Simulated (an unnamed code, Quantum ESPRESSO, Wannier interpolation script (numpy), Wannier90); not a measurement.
# Spin Hall response of 1T TaSSe monolayer, part 3 of 3

Aim: the intrinsic spin Hall conductivity of 1T TaSSe monolayer and its change with filling.

Quantum ESPRESSO and Wannier90; PBE, plane waves, spinors with spin–orbit coupling; Wannier interpolation.

So far. Step 4 (The state with spin–orbit coupling): The run, held to time reversal, converged; its Fermi energy lies at 1.19 eV on this program's zero.

## Step 10: Sums over the zone

Level of this step: Wannier interpolation of PBE plane-wave DFT on spinors with spin-orbit coupling, PseudoDojo norm-conserving fully relativistic potentials; rigid bands, intrinsic parts (Wannier interpolation script (numpy)).

Now the model is summed over the zone. Several meshes show the convergence; the finer ones use the symmetry of the state to skip equivalent points.

A script takes Wannier90's subspace and gauge as they are, with no iterations of its own, and reads the exact spin matrices. Pairs of states closer than 0.02 eV are damped in the spin and orbital sums (the key broadening serves the optics alone). Meshes are rounded to multiples of the Wannier mesh, and the results are averaged over the point group, which imposes its zeros and equalities. The cell holds 16.2 Å along the normal, vacuum included. Logs give S/cm of that cell; tables and results give the sheet's conductance, and components with a current or field along the normal have no meaning.

berry.in reads:

```
seed = w
model = wannier90
reduce_mesh = true
fermi_energy = 1.19464
temperature = 100
threads = 4
electrons = 17
meshes = 55 55 1  115 115 1  175 175 1
outer_window = -13.65 21.74
frozen_window = -13.65 4.19
broadening = 0.1
plane = -0.5 -0.5 -0.0  1 0 0  0 1 0
plane_points = 61
node_window = 0.2
node_mesh = 14
```

Run with:

```console
python berry.py berry.in
```

Output:

```text
Wannier interpolation of Berry-phase quantities

 bands 94, functions 28, k-points 25 (5 5 1), neighbours 8
 states in the outer window: 76 to 92; frozen: 22 to 22
 subspace: Omega_I = 32.5430 A^2 [...]; least singular value of the projections 2.22e-01; [...]; share on the trial orbitals 0.9196
 total spread 46.6625 A^2
   n      centre (A)                     spread (A^2)
   1    0.0000    0.0000    7.4298     2.4964
   2    0.0000    0.0000    7.4298     2.4964
   3    0.0000    0.0000    8.1480     1.8729
   4    0.0000    0.0000    8.1480     1.8729
   5    0.0000   -0.0600    8.0322     1.6171
   6    0.0000   -0.0600    8.0322     1.6171
[...]
sums are averaged over 12 operations of the point group (6 with time reversal)
 Fermi level of the model for 17 electrons at 100 K: 1.1968 eV (+2 meV from the typed one)
 model ready after 1 s

 anomalous Hall conductivity at the Fermi level (S/cm)
   mesh            T = 0: yz          zx          xy    |  T: yz          zx          xy       seconds   points summed
   55   55    1          0.0         0.0         0.0  |         0.0         0.0         0.0       1.0      3025
  115  115    1          0.0         0.0         0.0  |         0.0         0.0         0.0       0.5      1400
  175  175    1          0.0         0.0         0.0  |         0.0         0.0         0.0       1.1      3000
 mesh 55 55 1: spin Hall z:xy x:yz y:zx      22.3       3.3      -7.1; orbital      20.0      60.5     -50.0; Nernst   0.000   0.000   0.000
 mesh 115 115 1: spin Hall z:xy x:yz y:zx      13.8       3.0      -7.1; orbital      20.6      60.7     -54.8; Nernst   0.000   0.000   0.000
 mesh 175 175 1: spin Hall z:xy x:yz y:zx      14.8       3.4      -7.1; orbital      21.4      60.7     -55.0; Nernst   0.000   0.000   0.000
 largest part removed by the averaging on the shifted mesh 55 55 1 (noise of model and mesh): ahc 2, shc 17, ohc 7

 at the Fermi level, T = 100 K: states below 17.000, density of states 1.651 /eV a cell
[...]
plasma energies xx yy zz (eV):    3.127    3.127    0.000
[...]
spin Hall conductivity ((hbar/e) S/cm); rows current, columns field
   x       176.5        0.0        0.0
             0.0     -176.5        3.4
             0.0        7.1        0.0
   y         0.0     -176.5       -3.4
          -176.5        0.0        0.0
            -7.1        0.0        0.0
   z         0.0       14.8        0.0
           -14.8        0.0        0.0
             0.0        0.0        0.0
 orbital (atom-centred) Hall conductivity ((hbar/e) S/cm); rows current, columns field
   x      -174.7        0.0        0.0
             0.0      174.7       60.7
             0.0       55.0        0.0
   y         0.0      174.7      -60.7
           174.7        0.0        0.0
           -55.0        0.0        0.0
   z         0.0       21.4        0.0
           -21.4        0.0        0.0
             0.0        0.0        0.0
 Berry curvature dipole D_ab:   0.0000   0.0049   0.0000  -0.0049   0.0000   0.0000   0.0000   0.0000   0.0000

[...]
curvature map on 61 x 61 points: largest |Omega| x y z (A^2)        2.0        2.1       11.4

 touching points of neighbouring bands within 0.2 eV: 3 found (0 s; the search isn't exhaustive)
    k (fractional)              lower band  E-EF (eV)  Chern number
   0.0000   0.0221   0.0000       17       0.065 line or unresolved
   0.0000  -0.1170   0.0000       17       0.061 line or unresolved
   0.0000   0.0000   0.0000       19       0.141 line or unresolved

 done after 5 s
```

Wall time 5.7 s (4 threads of Arm Neoverse V2, shared host); peak memory 0.19 GiB; 14 s of CPU time.

The model follows the run's bands within 1.5 eV of the Fermi energy to 13 meV r.m.s. and 40 meV at worst, inside the 50 and 400 meV that were set as limits.

On the meshes from coarse to fine the spin Hall component z:xy at 100 K reads 0.094, 0.058 and 0.062 (hbar/e) e²/h. The value is small, and the last step changes it by about 0.004.

T = 100 K, mesh [175, 175, 1]. The spin Hall conductivity, z:xy by shift of the Fermi energy, zero at the neutral filling:

```
shift of the Fermi energy (eV)  spin Hall conductivity, z:xy ((hbar/e) e²/h)
                         -1.50                                         0.393
                         -1.40                                         0.401
                         -1.35                                         0.405
                         -1.25                                         0.407
                         -1.20                                         0.408
                         -1.10                                         0.398
                         -1.00                                          0.52
                         -0.95                                         0.614
                         -0.85                                          0.74
                         -0.75                                         0.782
                         -0.70                                         0.753
                         -0.60                                         0.693
                         -0.55                                         0.672
                         -0.45                                         0.583
                         -0.35                                         0.404
                         -0.30                                         0.375
                         -0.20                                         0.344
                         -0.10                                         0.229
                         -0.05                                         0.152
                          0.00                                         0.062
                          0.05                                        -0.122
                          0.10                                        -0.298
                          0.20                                        -0.147
                          0.30                                         0.018
                          0.35                                         0.025
                          0.45                                          0.03
                          0.55                                        -0.173
                          0.60                                        -0.294
                          0.70                                        -0.425
                          0.75                                        -0.526
                          0.85                                        -0.929
                          0.95                                         -1.21
                          1.00                                         -1.36
                          1.10                                         -1.46
                          1.20                                         -1.33
                          1.25                                         -1.07
                          1.35                                        -0.555
                          1.40                                        -0.815
                          1.50                                        -0.773
```

The orbital current is built from atom-centred L of all projected shells; its size, and at times its sign, hang on that choice and on the model.

T = 100 K, mesh [175, 175, 1]. Orbital Hall conductivity, z:xy against shift of the Fermi energy, zero at the neutral filling:

```
shift of the Fermi energy (eV)  orbital Hall conductivity, z:xy ((hbar/e) e²/h)
                         -1.50                                           -0.231
                         -1.40                                           -0.639
                         -1.35                                            -0.76
                         -1.25                                           -0.915
                         -1.20                                            -0.97
                         -1.10                                            -1.05
                         -1.00                                           -0.865
                         -0.95                                           -0.631
                         -0.85                                           -0.261
                         -0.75                                           -0.022
                         -0.70                                            0.055
                         -0.60                                            0.134
                         -0.55                                            0.137
                         -0.45                                            0.129
                         -0.35                                            0.115
                         -0.30                                            0.095
                         -0.20                                            0.104
                         -0.10                                            0.104
                         -0.05                                            0.094
                          0.00                                             0.09
                          0.05                                            0.122
                          0.10                                            0.197
                          0.20                                            0.492
                          0.30                                            0.018
                          0.35                                           -0.331
                          0.45                                            -1.03
                          0.55                                            -1.71
                          0.60                                            -2.03
                          0.70                                            -2.71
                          0.75                                            -3.02
                          0.85                                            -3.32
                          0.95                                            -3.80
                          1.00                                            -3.90
                          1.10                                            -3.44
                          1.20                                            -2.80
                          1.25                                            -2.81
                          1.35                                            -3.08
                          1.40                                            -2.13
                          1.50                                           -0.417
```

Sign(Ω) log10(1 + |Ω|/Å²), Ω along z of the filled states over k along [1.0, 0.0, 0.0] and k along [0.0, 1.0, 0.0].

Ten even steps from '0' (-0.59) to '9' (0.59), each cell a mean:
```
543345666653344556653333447665
654433477751344556654444444666
665443237761344556664444444466
566554314882244556644444555444
348665430386034556853344555444
333577643178214567833334444444
332226975248833579612233444444
433211355537886676211233445564
679776411004897211115898666666
666667884100278100139876666666
555555566511145312377655555555
444444443226786458884334444444
333333321068998127998511233333
333333101488887201599885322023
534455667887323311264446887665
555555667783024661157420377766
555555566661234587128653224666
555444556641344569316965433156
555444555553344557711586544334
335555555533344556832267655433
333555555543344556842225665543
433255666643344556643333456654
```
Columns: k along [1.0, 0.0, 0.0] from -0.5 to 0.5; rows upwards: k along [0.0, 1.0, 0.0] from -0.5 to 0.5.

## Step 11: Results

```yaml
spin_hall_conductivity_z_xy_spin_current_field_at_100_k: 0.062 (hbar/e) e²/h
orbital_hall_conductivity_z_xy_at_100_k_atom_centred_l_of_all_projected_shells: 0.09 (hbar/e) e²/h
wannier_functions: 28, miss along the path 13 meV r.m.s. near the Fermi energy
```

In words: The spin Hall conductivity z:xy is 0.062 (hbar/e) e²/h. The largest component of the tensor is another one, x:xx with 0.74 on the last mesh and 0.720 on the one before. In doubt: the spin Hall value (on the coarsest mesh the averaging over the point group removed a part that isn't small against it; on a common mesh the model from a second program gives -0.148 against 0.0621 for one component). The curvature on the map reaches about 11 Å². Only the intrinsic part is computed; wherever there are carriers, scattering adds side-jump and skew parts of either sign.

[Logs and program files are shortened in this print: banners, set-up blocks, solver, clock and traceback lines can be left out without a mark of their own.]

[Logs are printed without paths, hosts, clocks, repeated set-up lines and the standing remarks that a program may print on its own settings, such as how far it seeks lower states.]

[Hosts, paths, dates, database ids (printed as entryN), source tags and the programs' standing remarks are cut or masked in the printed files.]

[Where a cell is said to come from a database of computed structures, the database is the Materials Project.]

[Lattice constants of own cells that a recipe calls measured were typed without a cited source.]

[This study's Quantum ESPRESSO runs used version 7.5.]
